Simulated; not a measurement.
# Spin valve Rh(100) / 2 Fe(100) / 7 Rh(100) / 2 Fe(100) / Rh(100) and its spacer series

Wanted: ballistic GMR of Rh(100) / 2 Fe(100) / 7 Rh(100) / 2 Fe(100) / Rh(100) and its neighbours in thickness.

Method: plane-wave DFT, PBE, PAW files, collinear spin; ballistic transport by layer matching (Landauer), zero bias; PAW set soft_1.

Most raw output is cut from this account.

In doubt: warnings of the run leave room for a lower electronic state (steps 3, 6), so energies may not be the lowest and differences between runs may mislead.

## (1) The structure

The cell holds 20 atoms: 16 Rh and 4 Fe. Cell: a = 2.689 Å, b = 2.689 Å, c = 36.939 Å, α = 90.0°, β = 90.0°, γ = 90.0°. It derives from Rh and Fe. Regions: lead, 9 atoms (9 Rh); films, 11 atoms (4 Fe and 7 Rh). The structure is stacked along c, and the current runs across the ab planes.

## (2) Parallel, 7-layer spacer

Two magnetic films with parallel starting moments sit in the lead. A narrow smearing and a dense mesh are used since the coupling energy is a small difference of large numbers. Energies from -0.27 to 0.27 eV in steps of 0.036 eV cover the slope of the Fermi function at 300 K, so the program can form a conductance.

Input file input.yaml:

```yaml
crystal:
  lattice:
    - [2.6891977995, 0.0, 0.0]
    - [0.0, 2.6891977995, 0.0]
    - [0.0, 0.0, 36.9386887881]
  atoms:
    - { symbol: Rh, position: [0.0, 0.0, 0.0257392731] }
    - { symbol: Rh, position: [0.5, 0.5, 0.0772178194] }
    - { symbol: Rh, position: [0.0, 0.0, 0.1286963657] }
    - { symbol: Rh, position: [0.5, 0.5, 0.180174912] }
    - { symbol: Fe, position: [0.0, 0.0, 0.2279570925], spin: 3.0 }
    - { symbol: Fe, position: [0.5, 0.5, 0.2720429075], spin: 3.0 }
    - { symbol: Rh, position: [0.0, 0.0, 0.319825088] }
    - { symbol: Rh, position: [0.5, 0.5, 0.3713036343] }
    - { symbol: Rh, position: [0.0, 0.0, 0.4227821806] }
    - { symbol: Rh, position: [0.5, 0.5, 0.4742607269] }
    - { symbol: Rh, position: [0.0, 0.0, 0.5257392731] }
    - { symbol: Rh, position: [0.5, 0.5, 0.5772178194] }
    - { symbol: Rh, position: [0.0, 0.0, 0.6286963657] }
    - { symbol: Fe, position: [0.5, 0.5, 0.6764785463], spin: 3.0 }
    - { symbol: Fe, position: [0.0, 0.0, 0.7205643612], spin: 3.0 }
    - { symbol: Rh, position: [0.5, 0.5, 0.7683465418] }
    - { symbol: Rh, position: [0.0, 0.0, 0.819825088] }
    - { symbol: Rh, position: [0.5, 0.5, 0.8713036343] }
    - { symbol: Rh, position: [0.0, 0.0, 0.9227821806] }
    - { symbol: Rh, position: [0.5, 0.5, 0.9742607269] }
magnetization:
  spin_polarized: true
kpoints:
  mp_grid: { grid: [15, 15, 1] }
hamiltonian:
  xc: pbe
  pseudopotentials: { kind: paw, paw: { folder: soft_1 } }
scf:
  occupations: { method: fermi_dirac, width: 0.05 }
output:
  transmission:
    leads: [[0, 1]]
    kmesh: [24, 24]
    e_range: [-0.27, 0.27]
    de: 0.036
  write_potential: true
  write_density: true
  volumetric_format: npy
```

The run is started by

```console
$ dft run input.yaml --threads 8 --pin off --max-ram 15360MiB --backend cpu --events-out ev --progress --plain --runs-dir out
```

Run time: 5 min. Hardware: 8 threads of Intel Xeon at 2.70GHz, shared host; peak memory 4.1 GiB; 28 min of CPU time.

Numbers from this step:

| Item | Value |
| --- | --- |
| free energy | -120368.7452 eV |
| energy at zero smearing | -120368.6411 eV |
| Fermi energy | 21.61 eV |
| magnetization | 10.67 μB |
| absolute magnetization | 12.38 μB |
| cell area | 7.232 Å² |
| step of the lead's potential | 7.4 meV |
| ballistic conductance of the lead | 2.32e15 S/m² |
| estimated errors of the lead's conductance | 0, 6.3, 0.1 % (band edges, k-mesh, distance from neutral) |
| lead conductance per cell | 2.167 G₀ |
| conductance of the junction | 6.19e14 S/m² |
| junction conductance per cell | 0.5773 G₀ |
| estimated errors of the junction's conductance | 0.1, 0.4, 7.4, 565.5, 0.1 % (energy step, band edges, k-mesh, leads' steps, distance from neutral) |
| area resistance that the stack adds (contact term taken off, spin by spin) | 1.144 fΩ m² |

Per spin. Transmission, zone mean against energy, zero at the Fermi level:

| energy (eV) | T up | T down |
| --- | --- | --- |
| -0.270 | 0.942 | 0.439 |
| -0.234 | 0.910 | 0.466 |
| -0.198 | 0.947 | 0.501 |
| -0.162 | 0.904 | 0.416 |
| -0.126 | 0.888 | 0.350 |
| -0.090 | 0.843 | 0.351 |
| -0.054 | 0.723 | 0.417 |
| -0.018 | 0.711 | 0.390 |
| 0.018 | 0.742 | 0.410 |
| 0.054 | 0.732 | 0.467 |
| 0.090 | 0.742 | 0.499 |
| 0.126 | 0.693 | 0.469 |
| 0.162 | 0.735 | 0.489 |
| 0.198 | 0.767 | 0.519 |
| 0.234 | 0.764 | 0.508 |
| 0.270 | 0.731 | 0.532 |

Per spin. The open channels, zone mean by energy, zero at the Fermi level:

| energy (eV) | lead up | lead down |
| --- | --- | --- |
| -0.270 | 2.10 | 2.10 |
| -0.234 | 2.12 | 2.15 |
| -0.198 | 2.17 | 2.16 |
| -0.162 | 2.13 | 2.17 |
| -0.126 | 2.16 | 2.19 |
| -0.090 | 2.17 | 2.17 |
| -0.054 | 2.17 | 2.18 |
| -0.018 | 2.15 | 2.12 |
| 0.018 | 2.17 | 2.15 |
| 0.054 | 2.18 | 2.17 |
| 0.090 | 2.25 | 2.28 |
| 0.126 | 2.33 | 2.33 |
| 0.162 | 2.38 | 2.38 |
| 0.198 | 2.42 | 2.39 |
| 0.234 | 2.36 | 2.36 |
| 0.270 | 2.33 | 2.33 |

Transmission over k1 and k2. At -0.0180 eV from the Fermi level (the log's summary may quote the solved energy on the other side of it), spin up.

Values, 12 rows by 16 columns, each cell a mean:
```
1.42 0.58 1.02 0.67 0.40 0.52 0.32 0.35 0.34 0.37 0.43 0.32 0.51 0.90 0.76 0.82
1.35 1.00 0.49 0.67 0.65 0.63 0.51 0.63 0.19 0.74 0.42 0.68 0.67 0.55 0.65 1.10
0.31 0.36 0.83 0.52 0.99 1.05 0.99 0.48 0.71 0.73 1.02 1.05 0.85 0.41 0.76 0.64
0.37 0.44 0.75 0.84 1.04 1.04 1.10 1.12 1.15 1.12 1.07 1.04 1.04 0.60 0.79 0.39
0.09 0.42 0.68 0.74 1.05 1.11 0.64 0.59 0.93 0.60 0.81 1.10 1.00 0.54 0.75 0.27
0.42 0.33 0.33 0.40 0.79 1.16 0.74 0.98 0.90 1.07 0.75 1.13 0.61 0.26 0.40 0.35
0.34 0.45 0.77 0.52 0.79 1.14 0.48 0.91 1.07 0.92 0.56 1.10 0.62 0.48 0.83 0.27
0.18 0.56 0.59 0.69 1.07 1.05 0.94 0.72 0.91 0.72 1.04 1.07 1.04 0.39 0.79 0.44
0.37 0.26 0.73 0.81 1.04 1.04 1.08 0.80 0.93 0.91 1.08 1.04 1.02 0.65 0.60 0.40
0.89 0.66 0.68 0.32 0.70 0.69 0.58 0.39 0.38 0.61 0.51 0.75 0.52 0.36 0.68 0.91
1.21 0.61 0.77 0.64 0.48 0.79 0.67 0.77 0.25 0.80 0.70 0.64 0.55 0.58 0.76 0.71
1.69 1.24 1.26 0.78 0.44 0.37 0.09 0.33 0.40 0.23 0.17 0.37 0.46 1.12 1.13 1.43
```
Columns: k1 (b1) from -0.5 to 0.458; rows upwards: k2 (b2) from -0.5 to 0.458.

Open channels over k1 and k2. At -0.0180 eV from the Fermi level (the log's summary may quote the solved energy on the other side of it), spin up.

Ten even steps from '_' (0.00) to '@' (4.00):
```
@@@@@@++++::::::++++++++@@++++++++::::::++++@@@@
@@@@####::__::::::++++++++++++++::::::__::####@@
++++##++++##########@@++++++@@##########++++##++
++++::++::::::::::::####@@####::::::::::::++::++
__::__##::++++++++++++++++++++++++++++++::##__::
__::::##::++++++++++++++++++++++++++++++::##::::
++::::##::++++++++++++++++++++++++++++++::##::::
++++::##::++++++++++++++++++++++++++++++::##::++
++++++##::++++++++++@@######@@++++++++++::##++++
++++++@@##++++++++@@##@@@@@@##@@++++++++##@@++++
++++++++##++++++++##@@@@@@@@@@##++++++++##++++++
@@@@++++@@++++++++##@@@@@@@@@@##++++++++@@++++@@
++++++++##++++++++##@@@@@@@@@@##++++++++##++++++
++++++@@##++++++++@@##@@@@@@##@@++++++++##@@++++
++++++##::++++++++++@@######@@++++++++++::##++++
++++::##::++++++++++++++++++++++++++++++::##::++
++::::##::++++++++++++++++++++++++++++++::##::::
__::::##::++++++++++++++++++++++++++++++::##::::
__::__##::++++++++++++++++++++++++++++++::##__::
++++::++::::::::::::####@@####::::::::::::++::++
++++##++++##########@@++++++@@##########++++##++
@@@@####::__::::::++++++++++++++::::::__::####@@
@@@@@@++++::::::++++++++@@++++++++::::::++++@@@@
@@@@@@++++____++++++++++@@++++++++++____++++@@@@
```
Columns: k1 (b1) from -0.5 to 0.458; rows upwards: k2 (b2) from -0.5 to 0.458.

The lead's potential steps by 7.4 meV from period to period, small in itself. The program estimates the junction's conductance to 7.4 % from the k-mesh, 0.1 % from the leads' distance from neutral and 566 % from their steps; more lead layers would test the latter.

By hand: 1/G − 1/G_lead = 1/0.6186 − 1/2.321 = 1.19 fΩ m² with G in 10¹⁵ S/m²; the program, which takes the two spins apart, gives 1.14.

## (3) Antiparallel, 7-layer spacer, alignment antiparallel

The second film's moments are reversed.

Edit input.yaml of step 2 so:

```diff
@@ -19,4 +19,4 @@
     - { symbol: Rh, position: [0.0, 0.0, 0.6286963657] }
-    - { symbol: Fe, position: [0.5, 0.5, 0.6764785463], spin: 3.0 }
-    - { symbol: Fe, position: [0.0, 0.0, 0.7205643612], spin: 3.0 }
+    - { symbol: Fe, position: [0.5, 0.5, 0.6764785463], spin: -3.0 }
+    - { symbol: Fe, position: [0.0, 0.0, 0.7205643612], spin: -3.0 }
     - { symbol: Rh, position: [0.5, 0.5, 0.7683465418] }
@@ -44 +44,2 @@
   volumetric_format: npy
+  elf: true
```

Wall time 5.9 min (8 threads); peak memory 4.2 GiB; 36 min of CPU time.

This step gave:

| Item | Value |
| --- | --- |
| free energy | -120368.7373 eV |
| energy at zero smearing | -120368.6307 eV |
| Fermi energy | 21.62 eV |
| absolute magnetization | 12.35 μB |
| step of the lead's potential | 6.1 meV |
| estimated errors of the lead's conductance | 0, 6.3, 0 % (band edges, k-mesh, distance from neutral) |
| lead conductance per cell | 2.166 G₀ |
| conductance of the junction | 4.70e14 S/m² |
| junction conductance per cell | 0.4386 G₀ |
| estimated errors of the junction's conductance | 0.3, 1.7, 8, 19.2, 0.1 % (energy step, band edges, k-mesh, leads' steps, distance from neutral) |
| area resistance that the stack adds (contact term taken off, spin by spin) | 1.697 fΩ m² |

Per spin. Table of transmission, zone mean by energy, zero at the Fermi level:

| energy (eV) | T up | T down |
| --- | --- | --- |
| -0.270 | 0.454 | 0.454 |
| -0.234 | 0.423 | 0.423 |
| -0.198 | 0.443 | 0.444 |
| -0.162 | 0.448 | 0.448 |
| -0.126 | 0.451 | 0.452 |
| -0.090 | 0.422 | 0.422 |
| -0.054 | 0.417 | 0.417 |
| -0.018 | 0.434 | 0.433 |
| 0.018 | 0.455 | 0.454 |
| 0.054 | 0.403 | 0.403 |
| 0.090 | 0.461 | 0.456 |
| 0.126 | 0.461 | 0.461 |
| 0.162 | 0.482 | 0.483 |
| 0.198 | 0.476 | 0.475 |
| 0.234 | 0.426 | 0.426 |
| 0.270 | 0.447 | 0.446 |

Transmission over k1 and k2. At -0.0180 eV from the Fermi level (the log's summary may quote the solved energy on the other side of it), spin up.

Ten even steps from '_' (0.00) to '@' (1.06):
```
**%%**..__....__..--::##++##::--..__....__..**%%
@@**::::____++__##--**==--==**--##__++____::::**
__..::##__**##++**++++--==--++++**++##**__##::..
________________%%__%%######%%__%%______________
__..__**__####@@%%**==%%__%%==**%%@@####__**__..
__..++##__##@@####****--__--****####@@##__##++..
______++__@@##++==--++::::::++--==++##@@__++____
__..##**%%%%##==::..............::==##%%%%**##..
------++__****--....__**__**__....--****__++----
__::**++%%==**++..__--++%%++--__..++**==%%++**::
__##==--##%%--::..**++%%++%%++**..::--%%##--==##
##++--==##____::..__%%++++++%%__..::____##==--++
__##==--##%%--::..**++%%++%%++**..::--%%##--==##
__::**++%%==**++..__--++%%++--__..++**==%%++**::
------++__****--....__**__**__....--****__++----
__..##**%%%%##==::..............::==##%%%%**##..
______++__@@##++==--++::::::++--==++##@@__++____
__..++##__##@@####****--__--****####@@##__##++..
__..__**__####@@%%**==%%__%%==**%%@@####__**__..
________________%%__%%######%%__%%______________
__..::##__**##++**++++--==--++++**++##**__##::..
@@**::::____++__##--**==--==**--##__++____::::**
**%%**..__....__..--::##++##::--..__....__..**%%
++**@@____________--____##____--____________@@**
```
Columns: k1 (b1) from -0.5 to 0.458; rows upwards: k2 (b2) from -0.5 to 0.458.

Transmission over k1 and k2. At -0.0180 eV from the Fermi level (the log's summary may quote the solved energy on the other side of it), spin down.

Values, 12 rows by 16 columns, each cell a mean:
```
0.83 0.54 0.15 0.07 0.24 0.30 0.39 0.60 0.55 0.53 0.39 0.16 0.27 0.06 0.28 0.65
0.07 0.12 0.27 0.25 0.39 0.64 0.45 0.62 0.58 0.67 0.47 0.49 0.39 0.13 0.31 0.12
0.05 0.24 0.52 0.56 0.91 0.87 0.65 0.62 0.27 0.60 0.74 0.90 0.89 0.28 0.61 0.20
0.03 0.28 0.58 0.81 0.72 0.41 0.29 0.26 0.22 0.31 0.28 0.47 0.86 0.66 0.54 0.18
0.21 0.45 0.55 0.54 0.60 0.25 0.13 0.50 0.53 0.36 0.10 0.36 0.64 0.49 0.58 0.37
0.51 0.54 0.51 0.59 0.26 0.19 0.50 0.75 0.64 0.75 0.29 0.25 0.32 0.67 0.42 0.61
0.19 0.57 0.59 0.73 0.50 0.23 0.41 0.67 0.74 0.58 0.29 0.34 0.58 0.77 0.51 0.56
0.19 0.46 0.57 0.71 0.61 0.26 0.11 0.30 0.20 0.20 0.14 0.34 0.75 0.59 0.61 0.34
0.03 0.22 0.48 0.63 0.85 0.66 0.55 0.44 0.25 0.54 0.54 0.69 0.91 0.34 0.56 0.15
0.06 0.05 0.25 0.28 0.47 0.80 0.46 0.78 0.56 0.72 0.55 0.67 0.42 0.14 0.26 0.08
0.50 0.29 0.35 0.25 0.56 0.57 0.55 0.49 0.43 0.56 0.57 0.44 0.58 0.14 0.42 0.35
0.68 0.83 0.09 0.08 0.05 0.05 0.26 0.33 0.60 0.23 0.24 0.03 0.07 0.07 0.35 0.80
```
Columns: k1 (b1) from -0.5 to 0.458; rows upwards: k2 (b2) from -0.5 to 0.458.

Spin density in the ca plane at fractional y = 0.000, with atoms of Rh and Fe within 0.2 Å of it.

Values in e/Å³, 5 rows by 16 columns, each cell a mean:
```
 0.0  0.0  0.0  0.0  0.0  0.0  0.0 -0.1  0.0  0.0 -1.7 -0.5  0.0  0.0  0.1  0.0
 0.0  0.0  0.0  0.0  0.0  0.0  0.0  0.0  0.0  0.0 -0.1  0.0  0.0  0.0  0.0  0.0
 0.0  0.0  0.0  0.0  0.0  0.0  0.0  0.0  0.0  0.0  0.0  0.0  0.0  0.0  0.0  0.0
 0.0  0.0  0.0  0.0  0.0  0.0  0.0  0.0  0.0  0.0 -0.4 -0.1  0.0  0.0  0.0  0.0
 0.0  0.0  0.0  0.0  0.0  0.0 -0.1 -0.1  0.0  0.0 -2.7 -0.8  0.0  0.0  0.1  0.0
```
Columns run along c (16.0 Å, from fractional 0.44 to 0.87 of the cell), rows up along a (2.7 Å). Atoms in or near the plane, at fractional coordinates: Rh at (0.53, 0.00), Rh at (0.63, 0.00), Fe at (0.72, 0.00), Rh at (0.82, 0.00).

Valence density in the ca plane at fractional y = 0.000, with atoms of Rh and Fe within 0.2 Å of it. It is the smooth field of the valence electrons, not physical close to the nuclei.

Ten steps, logarithmic in the rise over the least value, from '0' (0 e/Å³) to '9' (27 e/Å³), each cell a mean:
```
36776200001578741000038973000136775200002578
24654100001356520000015642000024653100001356
12321000000123210000001210000012321000000123
00110001100011100011000000000001110001100011
01111000000112100000000110000001111000000112
13443100001245420000013431000013542100001245
25775200001467631000027863000136775200001467
37886200002578741000048984000147886200002678
```
Columns run along c (16.0 Å, from fractional 0.00 to 0.43 of the cell), rows up along a (2.7 Å). Atoms in or near the plane, at fractional coordinates: Rh at (0.03, 0.00), Rh at (0.13, 0.00), Fe at (0.23, 0.00), Rh at (0.32, 0.00), Rh at (0.42, 0.00).

ELF in the ca plane at fractional y = 0.000, with atoms of Rh and Fe within 0.2 Å of it. It is the smooth field of the valence electrons, not physical close to the nuclei.

Ten even steps from '0' (0.14) to '9' (0.88), each cell a mean:
```
26775200001577641001015851021136775100001577
13553111111245411111102320122113552111111255
11221111111112111111210002321211211111111112
11111111111111111111221123321221111111111111
11111111111111111111210013321221111111111111
12432111111134311111101111222112431111111134
25764110001467531111004631022125764100011467
36876200001578741000017961011136876200002578
```
Columns run along c (16.0 Å, from fractional 0.00 to 0.43 of the cell), rows up along a (2.7 Å). Atoms in or near the plane, at fractional coordinates: Rh at (0.03, 0.00), Rh at (0.13, 0.00), Fe at (0.23, 0.00), Rh at (0.32, 0.00), Rh at (0.42, 0.00).

The conductance of the junction is 4.7e14 S/m², 24 % under the 6.2e14 S/m² of the last finished run.

## (4) Magnetoresistance, 7-layer spacer

This step: plane-wave DFT, PBE, PAW files, collinear spin; ballistic transport by layer matching (Landauer), zero bias; (parallel - antiparallel) / antiparallel conductance; PAW set soft_1.

This step gave:

| Quantity | Value |
| --- | --- |
| parallel | 6.19e14 |
| antiparallel | 4.70e14 |
| magnetoresistance | 31.63 % |

Parallel films pass 0.619 and antiparallel ones 0.470×10¹⁵ S/m², a magnetoresistance of 32 %: one spin passes both films easily only when they are parallel.

## (5) Coupling energy, 7-layer spacer

This step: plane-wave DFT, PBE, PAW files, collinear spin; ballistic transport by layer matching (Landauer), zero bias; (E parallel - E antiparallel) / 2A, printed in mJ/m^2; PAW set soft_1.

This step gave:

| Item | Value |
| --- | --- |
| E parallel less E antiparallel | -0.01035 eV |
| coupling of the two films | -11.47 mJ/m² |

The parallel state lies lower, by 10 meV per cell.

## (6) Parallel, 8-layer spacer, spacer layers 8

The spacer grows to 8 layers, parallel moments first.

This step: plane-wave DFT, PBE, PAW files, collinear spin; ballistic transport by layer matching (Landauer), zero bias; PAW set soft_1.

System of this step: Rh(100) / 2 Fe(100) / 8 Rh(100) / 2 Fe(100) / Rh(100). The cell holds 20 atoms: 16 Rh and 4 Fe. Cell: a = 2.689 Å, b = 2.689 Å, c = 36.939 Å, α = 90.0°, β = 90.0°, γ = 90.0°. It derives from Rh and Fe. Regions: lead, 8 atoms (8 Rh); films, 12 atoms (4 Fe and 8 Rh). The structure is stacked along c, and the current runs across the ab planes.

Edit input.yaml of step 3 so:

```diff
@@ -19,5 +19,5 @@
     - { symbol: Rh, position: [0.0, 0.0, 0.6286963657] }
-    - { symbol: Fe, position: [0.5, 0.5, 0.6764785463], spin: -3.0 }
-    - { symbol: Fe, position: [0.0, 0.0, 0.7205643612], spin: -3.0 }
-    - { symbol: Rh, position: [0.5, 0.5, 0.7683465418] }
+    - { symbol: Rh, position: [0.5, 0.5, 0.680174912] }
+    - { symbol: Fe, position: [0.0, 0.0, 0.7279570925], spin: 3.0 }
+    - { symbol: Fe, position: [0.5, 0.5, 0.7720429075], spin: 3.0 }
     - { symbol: Rh, position: [0.0, 0.0, 0.819825088] }
@@ -44,2 +44 @@
   volumetric_format: npy
-  elf: true
```

It took 5.1 min on 8 threads; peak memory 4.1 GiB.

Numbers from this step:

```yaml
free_energy: -120368.7364 eV
energy_at_zero_smearing: -120368.6286 eV
fermi_energy: 21.61 eV
magnetization: 10.74 μB
absolute_magnetization: 12.26 μB
step_of_the_lead_s_potential: 9.9 meV
estimated_errors_of_the_lead_s_conductance: 0, 6.3, 0.1 % (band edges, k-mesh, distance from neutral)
lead_conductance_per_cell: 2.167 G₀
conductance_of_the_junction: 6.73e14 S/m²
junction_conductance_per_cell: 0.6280 G₀
estimated_errors_of_the_junction_s_conductance: 0.6, 1.7, 7.5, 531.5, 0.2 % (energy step, band edges, k-mesh, leads' steps, distance from neutral)
area_resistance_that_the_stack_adds_contact_term_taken_off_spin_by_spin: 1.017 fΩ m²
```

Per spin. Transmission, zone mean against energy, zero at the Fermi level:

| energy (eV) | T up | T down |
| --- | --- | --- |
| -0.270 | 0.933 | 0.440 |
| -0.234 | 0.891 | 0.434 |
| -0.198 | 0.869 | 0.430 |
| -0.162 | 0.888 | 0.401 |
| -0.126 | 0.946 | 0.399 |
| -0.090 | 0.927 | 0.430 |
| -0.054 | 0.818 | 0.454 |
| -0.018 | 0.776 | 0.485 |
| 0.018 | 0.769 | 0.494 |
| 0.054 | 0.763 | 0.473 |
| 0.090 | 0.757 | 0.484 |
| 0.126 | 0.751 | 0.501 |
| 0.162 | 0.753 | 0.578 |
| 0.198 | 0.703 | 0.535 |
| 0.234 | 0.701 | 0.487 |
| 0.270 | 0.708 | 0.549 |

The conductance of the junction is 6.7e14 S/m², 43 % over the 4.7e14 S/m² of the last finished run. The estimate from the leads' steps, 532 %, is larger still.

[end of part 1 of 2]

[Logs are printed without paths, hosts, clocks, repeated set-up lines and the standing remarks that a program may print on its own settings, such as how far it seeks lower states.]

[Hosts, paths, dates, database ids (printed as entryN), source tags and the programs' standing remarks are cut or masked in the printed files.]
